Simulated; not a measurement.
Computed results, one entry a study.

**Localised basis functions on 1/2<111> screw dislocation dipole in a Li-W solid solution (120 atoms)**

The cell holds 120 atoms: 76 Li and 44 W. Cell: a = 33.139 Å, b = 23.961 Å, c = 2.929 Å, α = 93.5°, β = 90.0°, γ = 90.0°. It derives from Li and W. bcc Li (a = 3.3822 A), x, y, z along [11-2], [-110], [111], 4 x 5 x 1 periods; two opposite 1/2<111> screw dislocations along z, half a cell apart on one glide plane, laid by the isotropic elastic field summed over images, cell tilted by half the Burgers vector; 44 of 120 Li sites given to W at random (lattice constant by Vegard's rule between Li and W); not relaxed, displaced by a Gaussian of 0.02 A.

| Item | Value |
| --- | --- |
| method | Kohn-Sham DFT, PBE, PAW (set soft_2), plane waves (and 2 further levels or steps) |
| program | unnamed code |
| settings of one run | cutoff 420 eV, 1×1×7 k-mesh, cold occupations, smearing width 0.15 eV, threads 4, repeats 1×1×1 |
| cost | 7 runs, 38 min in all on 4 threads of Arm Neoverse V1, shared host (the runs of this entry) |
| notes | The program’s warnings: gemm arenas ram narrowed and slots ram shed. 59 levels are partly filled, by over 2 % (on the run’s k-points), as in a metal. The geometry was built by rule, was displaced at random and isn’t relaxed at this level: its force components are 0.79 eV/Å r.m.s. The host structure and its lattice constant were typed by rule, without a check against the phase diagram. No spin–orbit coupling is included, so levels derived from the heavy atoms are approximate. |
| free energy per atom | -3936.7514 eV/atom |
| density | 6.163 g/cm³ |
| pressure | -14.43 GPa |
| r.m.s. force component | 0.7868 eV/Å |
| wall time of the 7 DFT runs | 38 min |

Against plane waves at 420 eV, the forces differ by 0.35 meV/Å (0.044 %) with support functions medium. Differences between support functions and plane waves include what basis error the plane-wave run still has.

[Hosts, paths, dates, database ids (printed as entryN), source tags and the programs' standing remarks are cut or masked in the printed files.]
